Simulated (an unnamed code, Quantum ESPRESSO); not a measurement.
# Mode couplings of LaAg (Pm-3m) in a second program, part 2 of 5

Each step names its level of theory.

So far. Step 2 (Relaxation): The largest force is now zero by symmetry and the largest stress component 0.0010 GPa. Step 3 (Ground state with pw.x): With these potentials, mesh and smearing the cell is at 0.35 GPa. The relaxed cell has a = 3.750 Å (conventional setting).

## 4. Second program, linear response: Methfessel–Paxton smearing of 0.2 eV

Level of this step: DFT PBEsol, scalar-relativistic, plane waves, GBRV ultrasoft pseudopotentials (Quantum ESPRESSO).

ph.x gives each mode's frequency and linewidth; λ of a mode follows from Gaussian double-delta sums over the k mesh, here at four widths.

File ph.in:

```
phonons and couplings
&inputph
   prefix = 'x'
   outdir = './tmp'
   tr2_ph = 1.0d-15
   fildyn = 'x.dyn'
   fildvscf = 'dvscf'
   ldisp = .true.
   nq1 = 2
   nq2 = 2
   nq3 = 2
   electron_phonon = 'simple'
   el_ph_ngauss = 0
   el_ph_sigma = 0.00734986
   el_ph_nsigma = 4
   alpha_mix(1) = 0.5
   amass(1) = 138.9055
   amass(2) = 107.8682
/
```

Launch:

```sh
$ OMP_NUM_THREADS=1 mpirun -n 4 ph.x -nk 4 -in ph.in > ph.x.log
```

The log of the run:

```text
[banner, memory and clock lines left out]
Program PHONON v.7.5

     ./tmp/x.save/

     IMPORTANT: XC functional enforced from input :
     Exchange-correlation= PBESOL
                           (   1   4  10   8   0   0   0)
     Any further DFT definition will be discarded
     Please, verify this is what you really want

     G-vector sticks info

     Check: negative core charge=   -0.000001

     negative rho (up, down):  5.892E-02 0.000E+00
     Reading collected, re-writing distributed wavefunctions in ./tmp/

     Dynamical matrices for ( 2, 2, 2)  uniform grid of q-points
     (   4 q-points):
       N         xq(1)         xq(2)         xq(3)
       1   0.000000000   0.000000000   0.000000000
       2   0.000000000   0.000000000  -0.500000000
       3   0.000000000  -0.500000000  -0.500000000
       4  -0.500000000  -0.500000000  -0.500000000

     Number and degeneracy of irreps per q-point
       N         xq(1)         xq(2)         xq(3)   N irreps
       1   0.000000000   0.000000000   0.000000000       2
        3   3
       2   0.000000000   0.000000000  -0.500000000       4
        1   2   1   2
       3   0.000000000  -0.500000000  -0.500000000       4
        1   1   2   2
       4  -0.500000000  -0.500000000  -0.500000000       2
        3   3

     Saving dvscf to file. Distribute only q points, not irreducible representations.

     Calculation of q =    0.0000000   0.0000000   0.0000000

     phonons and couplings

     bravais-lattice index     =            1
     lattice parameter (alat)  =       7.0863  a.u.
     unit-cell volume          =     355.8433 (a.u.)^3
     number of atoms/cell      =            2
     number of atomic types    =            2
     kinetic-energy cut-off    =      45.0000  Ry
     charge density cut-off    =     360.0000  Ry
     convergence threshold     =      1.0E-15
     beta                      =       0.5000
     number of iterations used =            4
     Exchange-correlation= PBESOL
                           (   1   4  10   8   0   0   0)

     celldm(1)=    7.08630  celldm(2)=    0.00000  celldm(3)=    0.00000
     celldm(4)=    0.00000  celldm(5)=    0.00000  celldm(6)=    0.00000

     crystal axes: (cart. coord. in units of alat)
               a(1) = (  1.0000  0.0000  0.0000 )
               a(2) = (  0.0000  1.0000  0.0000 )
               a(3) = (  0.0000  0.0000  1.0000 )

     reciprocal axes: (cart. coord. in units 2 pi/alat)
               b(1) = (  1.0000  0.0000  0.0000 )
               b(2) = (  0.0000  1.0000  0.0000 )
               b(3) = (  0.0000  0.0000  1.0000 )

     Atoms inside the unit cell:

     Cartesian axes

     site n.  atom      mass           positions (alat units)
        1  La    138.9055   tau(    1) = (    0.50000    0.50000    0.50000  )
        2  Ag    107.8682   tau(    2) = (    0.00000    0.00000    0.00000  )

     Computing dynamical matrix for
                    q = (   0.0000000   0.0000000   0.0000000 )

     49 Sym.Ops. (with q -> -q+G )

     G cutoff =  457.9119  (  40843 G-vectors)     FFT grid: ( 45, 45, 45)
     G cutoff =  228.9560  (  14411 G-vectors)  smooth grid: ( 32, 32, 32)

     number of k points=    20  Methfessel-Paxton smearing, width (Ry)=  0.0147

     PseudoPot. # 1 for La read from file:
     ./pseudo/La.upf
     Pseudo is Ultrasoft + core correction, Zval = 11.0
     Using radial grid of  995 points,  8 beta functions with:
                l(1) =   0
                l(2) =   0
                l(3) =   1
                l(4) =   1
                l(5) =   2
                l(6) =   2
                l(7) =   3
                l(8) =   3
     Q(r) pseudized with  8 coefficients,  rinner =    1.700   1.700   1.700
                                                       1.700   1.700   1.700
                                                       1.700

     PseudoPot. # 2 for Ag read from file:
     ./pseudo/Ag.upf
     Pseudo is Ultrasoft + core correction, Zval = 19.0
     Using radial grid of  887 points,  6 beta functions with:
                l(1) =   0
                l(2) =   0
                l(3) =   1
                l(4) =   1
                l(5) =   2
                l(6) =   2
     Q(r) pseudized with  6 coefficients,  rinner =    1.300   1.300   1.300
                                                       1.300   1.300

     Mode symmetry, O_h (m-3m)  point group:

     Atomic displacements:
     There are    2 irreducible representations

     Representation     1      3 modes -  To be done

     Representation     2      3 modes -  To be done

     Alpha used in Ewald sum =   2.8000

     negative rho (up, down):  5.892E-02 0.000E+00

     Representation #   1 modes #   1   2   3

     Self-consistent Calculation

     Pert. #  1: Fermi energy shift (Ry) =     0.0000E+00     0.0000E+00
     Pert. #  2: Fermi energy shift (Ry) =     0.0000E+00     0.0000E+00
     Pert. #  3: Fermi energy shift (Ry) =     0.0000E+00     0.0000E+00

      thresh= 1.000E-02 alpha_mix =  0.500 |ddv_scf|^2 =  6.679E-06

     Pert. #  1: Fermi energy shift (Ry) =     0.0000E+00     0.0000E+00
     Pert. #  2: Fermi energy shift (Ry) =     0.0000E+00     0.0000E+00
     Pert. #  3: Fermi energy shift (Ry) =     0.0000E+00     0.0000E+00

      thresh= 2.584E-04 alpha_mix =  0.500 |ddv_scf|^2 =  2.716E-07

     Pert. #  1: Fermi energy shift (Ry) =     0.0000E+00     0.0000E+00
     Pert. #  2: Fermi energy shift (Ry) =     0.0000E+00     0.0000E+00
     Pert. #  3: Fermi energy shift (Ry) =     0.0000E+00     0.0000E+00

      thresh= 5.211E-05 alpha_mix =  0.500 |ddv_scf|^2 =  5.959E-09

     Pert. #  1: Fermi energy shift (Ry) =     0.0000E+00     0.0000E+00
     Pert. #  2: Fermi energy shift (Ry) =     0.0000E+00     0.0000E+00
     Pert. #  3: Fermi energy shift (Ry) =     0.0000E+00     0.0000E+00

      thresh= 7.719E-06 alpha_mix =  0.500 |ddv_scf|^2 =  3.052E-10

     Pert. #  1: Fermi energy shift (Ry) =     0.0000E+00     0.0000E+00
     Pert. #  2: Fermi energy shift (Ry) =     0.0000E+00     0.0000E+00
     Pert. #  3: Fermi energy shift (Ry) =     0.0000E+00     0.0000E+00

      thresh= 1.747E-06 alpha_mix =  0.500 |ddv_scf|^2 =  1.878E-12

     Pert. #  1: Fermi energy shift (Ry) =     0.0000E+00     0.0000E+00
[...]
thresh= 1.370E-07 alpha_mix =  0.500 |ddv_scf|^2 =  3.077E-14

[...]
thresh= 1.754E-08 alpha_mix =  0.500 |ddv_scf|^2 =  4.212E-15

[...]
thresh= 6.490E-09 alpha_mix =  0.500 |ddv_scf|^2 =  3.550E-17

     End of self-consistent calculation

     Convergence has been achieved

     Representation #   2 modes #   4   5   6

[...]
k = 0.1667 0.1667-0.5000 (  1810 PWs)   bands (ev):

[...]
k = 0.1667 0.3333 0.3333 (  1804 PWs)   bands (ev):

[...]
k =-0.3333-0.1667-0.1667 (  1822 PWs)   bands (ev):

[...]
k = 0.1667 0.3333-0.5000 (  1806 PWs)   bands (ev):

[...]
k =-0.3333-0.1667-1.0000 (  1822 PWs)   bands (ev):

[...]
k = 0.1667-0.5000-0.5000 (  1816 PWs)   bands (ev):

[...]
k =-0.3333-1.0000-1.0000 (  1815 PWs)   bands (ev):

[...]
k = 0.3333 0.3333 0.3333 (  1812 PWs)   bands (ev):

[...]
k =-0.1667-0.1667-0.1667 (  1821 PWs)   bands (ev):

[...]
16.9214

          k = 0.3333 0.3333-0.5000 (  1810 PWs)   bands (ev):

[...]
17.9479

          k =-0.1667-0.1667-1.0000 (  1831 PWs)   bands (ev):

[...]
16.9101

          k = 0.3333-0.5000-0.5000 (  1812 PWs)   bands (ev):

[...]
17.7848

          k =-0.1667-1.0000-1.0000 (  1815 PWs)   bands (ev):

[...]
8.3493   8.4688   8.7806   8.9669   8.9669   8.9862  13.7414  14.0017
    15.2585  15.4052  15.4052  15.4466  15.4994  15.4994  15.7279  17.2166
    17.2166

          k =-0.5000-0.5000-0.5000 (  1856 PWs)   bands (ev):

   -78.7008 -42.1841 -42.1841 -42.1841 -19.2322  -3.3230  -3.3230  -3.3230
     8.9193   8.9193   8.9193   9.3875   9.3875  11.8690  11.8690  11.8690
    13.7961  15.4950  15.4950  15.4950  15.7649  15.7649  15.7649  17.1834
    19.9933

          k =-1.0000-1.0000-1.0000 (  1839 PWs)   bands (ev):

   -78.7010 -42.1816 -42.1816 -42.1816 -19.4280  -2.7310  -2.7310  -2.7310
     8.2874   8.2874   8.3094   8.9722   8.9722   8.9722  13.8195  13.8195
    15.4333  15.4333  15.4333  15.4604  15.4604  15.4604  15.7167  18.4077
    18.4077

     the Fermi energy is    13.6001 ev

     Writing config to output data dir ./tmp/_ph0/x.q_4/x.save/ :
     XML data file

     phonons and couplings

     bravais-lattice index     =            1
     lattice parameter (alat)  =       7.0863  a.u.
     unit-cell volume          =     355.8433 (a.u.)^3
     number of atoms/cell      =            2
     number of atomic types    =            2
     kinetic-energy cut-off    =      45.0000  Ry
     charge density cut-off    =     360.0000  Ry
     convergence threshold     =      1.0E-15
     beta                      =       0.5000
     number of iterations used =            4
     Exchange-correlation= PBESOL
                           (   1   4  10   8   0   0   0)

     celldm(1)=    7.08630  celldm(2)=    0.00000  celldm(3)=    0.00000
     celldm(4)=    0.00000  celldm(5)=    0.00000  celldm(6)=    0.00000

     crystal axes: (cart. coord. in units of alat)
               a(1) = (  1.0000  0.0000  0.0000 )
               a(2) = (  0.0000  1.0000  0.0000 )
               a(3) = (  0.0000  0.0000  1.0000 )

     reciprocal axes: (cart. coord. in units 2 pi/alat)
               b(1) = (  1.0000  0.0000  0.0000 )
               b(2) = (  0.0000  1.0000  0.0000 )
               b(3) = (  0.0000  0.0000  1.0000 )

     Atoms inside the unit cell:

     Cartesian axes

     site n.  atom      mass           positions (alat units)
        1  La    138.9055   tau(    1) = (    0.50000    0.50000    0.50000  )
        2  Ag    107.8682   tau(    2) = (    0.00000    0.00000    0.00000  )

     Computing dynamical matrix for
                    q = (  -0.5000000  -0.5000000  -0.5000000 )

     49 Sym.Ops. (with q -> -q+G )

     G cutoff =  457.9119  (  40843 G-vectors)     FFT grid: ( 45, 45, 45)
     G cutoff =  228.9560  (  14411 G-vectors)  smooth grid: ( 32, 32, 32)

     number of k points=    40  Methfessel-Paxton smearing, width (Ry)=  0.0147

     PseudoPot. # 1 for La read from file:
     ./pseudo/La.upf
     Pseudo is Ultrasoft + core correction, Zval = 11.0
     Using radial grid of  995 points,  8 beta functions with:
[...]
l(7) =   3
                l(8) =   3
     Q(r) pseudized with  8 coefficients,  rinner =    1.700   1.700   1.700
                                                       1.700   1.700   1.700
                                                       1.700

     PseudoPot. # 2 for Ag read from file:
     ./pseudo/Ag.upf
     Pseudo is Ultrasoft + core correction, Zval = 19.0
     Using radial grid of  887 points,  6 beta functions with:
                l(1) =   0
                l(2) =   0
                l(3) =   1
                l(4) =   1
                l(5) =   2
                l(6) =   2
     Q(r) pseudized with  6 coefficients,  rinner =    1.300   1.300   1.300
                                                       1.300   1.300

     Mode symmetry, O_h (m-3m)  point group:

     Atomic displacements:
     There are    2 irreducible representations

     Representation     1      3 modes -  To be done

     Representation     2      3 modes -  To be done

     Alpha used in Ewald sum =   2.8000

     negative rho (up, down):  5.892E-02 0.000E+00

     Representation #   1 modes #   1   2   3

     Self-consistent Calculation

[...]
End of self-consistent calculation

     Convergence has been achieved

     Representation #   2 modes #   4   5   6

     Self-consistent Calculation

      thresh= 1.000E-02 alpha_mix =  0.500 |ddv_scf|^2 =  1.438E-05

      thresh= 3.792E-04 alpha_mix =  0.500 |ddv_scf|^2 =  2.184E-06

      thresh= 1.478E-04 alpha_mix =  0.500 |ddv_scf|^2 =  1.595E-08

      thresh= 1.263E-05 alpha_mix =  0.500 |ddv_scf|^2 =  8.775E-11

      thresh= 9.368E-07 alpha_mix =  0.500 |ddv_scf|^2 =  1.975E-12

      thresh= 1.405E-07 alpha_mix =  0.500 |ddv_scf|^2 =  1.454E-13

      thresh= 3.813E-08 alpha_mix =  0.500 |ddv_scf|^2 =  1.343E-15

      thresh= 3.665E-09 alpha_mix =  0.500 |ddv_scf|^2 =  2.223E-17

     End of self-consistent calculation

     Convergence has been achieved

     Number of q in the star =    1
     List of q in the star:
          1  -0.500000000  -0.500000000  -0.500000000

     Diagonalizing the dynamical matrix

     q = (   -0.500000000  -0.500000000  -0.500000000 )

 **************************************************************************
     freq (    1) =       1.917474 [THz] =      63.960033 [cm-1]
     freq (    2) =       1.917474 [THz] =      63.960033 [cm-1]
     freq (    3) =       1.917474 [THz] =      63.960033 [cm-1]
     freq (    4) =       2.886722 [THz] =      96.290673 [cm-1]
     freq (    5) =       2.886722 [THz] =      96.290673 [cm-1]
     freq (    6) =       2.886722 [THz] =      96.290673 [cm-1]
 **************************************************************************

     Mode symmetry, O_h (m-3m)  point group:

     freq (   1-   3) =         64.0  [cm-1]   --> T_1u G_15  G_4-
     freq (   4-   6) =         96.3  [cm-1]   --> T_2g G_25' G_5+

     Gaussian Broadening:   0.007 Ry, ngauss=   0
     DOS =  9.446392 states/spin/Ry/Unit Cell at Ef= 13.610464 eV
     double delta at Ef =576.735572
[...]
Gaussian Broadening:   0.015 Ry, ngauss=   0
     DOS = 13.716565 states/spin/Ry/Unit Cell at Ef= 13.608845 eV
     double delta at Ef =516.306782
[...]
Gaussian Broadening:   0.022 Ry, ngauss=   0
     DOS = 15.231141 states/spin/Ry/Unit Cell at Ef= 13.616467 eV
     double delta at Ef =552.601479
[...]
lambda(    5)=  0.1454   gamma=   17.62 GHz
     lambda(    6)=  0.1454   gamma=   17.62 GHz

     Gaussian Broadening:   0.029 Ry, ngauss=   0
     DOS = 15.776594 states/spin/Ry/Unit Cell at Ef= 13.618234 eV
     double delta at Ef =554.225501
     lambda(    1)=  0.1229   gamma=    6.81 GHz
     lambda(    2)=  0.1229   gamma=    6.81 GHz
     lambda(    3)=  0.1229   gamma=    6.81 GHz
     lambda(    4)=  0.1335   gamma=   16.76 GHz
     lambda(    5)=  0.1335   gamma=   16.76 GHz
     lambda(    6)=  0.1335   gamma=   16.76 GHz
```

This step gave:

| Quantity | Value |
| --- | --- |
| highest frequency, solved or plainly interpolated | 106.5 cm⁻¹ |

As ph.x prints them, no sum rule imposed; at the zone centre the sum is no linewidth. Double-delta sums:

```
 q1   q2   q3  star  mode  omega (meV)  lambda_q, sigma 0.1 eV  lambda_q, sigma 0.2 eV  lambda_q, sigma 0.3 eV  lambda_q, sigma 0.4 eV  half width at sigma 0.2 (meV)
  0    0    0     1     1      -0.5352                       0                       0                       0                       0                        4.14e-5
  0    0    0     1     2      -0.5352                       0                       0                       0                       0                        4.14e-5
  0    0    0     1     3      -0.5352                       0                       0                       0                       0                        4.14e-5
  0    0    0     1     4        12.61                       0                  0.0022                  0.0049                  0.0056                       0.001117
  0    0    0     1     5        12.61                       0                  0.0022                  0.0049                  0.0056                       0.001117
  0    0    0     1     6        12.61                       0                  0.0022                  0.0049                  0.0056                       0.001117
  0    0  0.5     3     1        7.877                  0.0034                  0.0592                  0.0759                  0.0958                        0.01162
  0    0  0.5     3     2        7.877                  0.0034                  0.0592                  0.0759                  0.0958                        0.01162
  0    0  0.5     3     3        9.235                  0.0446                  0.0462                  0.0629                  0.0819                        0.01245
  0    0  0.5     3     4        9.751                 5.00e-4                  0.0136                  0.0196                  0.0228                       0.004094
  0    0  0.5     3     5        9.751                 5.00e-4                  0.0136                  0.0196                  0.0228                       0.004094
  0    0  0.5     3     6        13.07                   0.002                  0.0574                  0.0986                  0.1139                        0.03106
  0  0.5  0.5     3     1       -3.399                 -0.4118                 -0.6743                  -0.596                  -0.533                        0.02465
  0  0.5  0.5     3     2       -3.399                 -0.4118                 -0.6743                  -0.596                  -0.533                        0.02465
  0  0.5  0.5     3     3        5.693                   0.004                  0.0892                  0.1202                  0.1258                        0.00914
  0  0.5  0.5     3     4        9.075                       0                  0.0024                  0.0106                  0.0202                        6.20e-4
  0  0.5  0.5     3     5         13.2                  0.0609                  0.0888                  0.0927                     0.1                        0.04901
  0  0.5  0.5     3     6         13.2                  0.0609                  0.0888                  0.0927                     0.1                        0.04901
0.5  0.5  0.5     1     1         7.93                  0.0051                  0.1162                  0.1284                  0.1229                        0.02316
0.5  0.5  0.5     1     2         7.93                  0.0051                  0.1162                  0.1284                  0.1229                        0.02316
0.5  0.5  0.5     1     3         7.93                  0.0051                  0.1162                  0.1284                  0.1229                        0.02316
0.5  0.5  0.5     1     4        11.94                  0.0903                  0.1447                  0.1454                  0.1335                        0.06534
0.5  0.5  0.5     1     5        11.94                  0.0903                  0.1447                  0.1454                  0.1335                        0.06534
0.5  0.5  0.5     1     6        11.94                  0.0903                  0.1447                  0.1454                  0.1335                        0.06534
```

(Part 2 of 5 ends here.)

[Logs are printed without paths, hosts, clocks, repeated set-up lines and the standing remarks that a program may print on its own settings, such as how far it seeks lower states.]

[Hosts, paths, dates, database ids (printed as entryN), source tags and the programs' standing remarks are cut or masked in the printed files.]
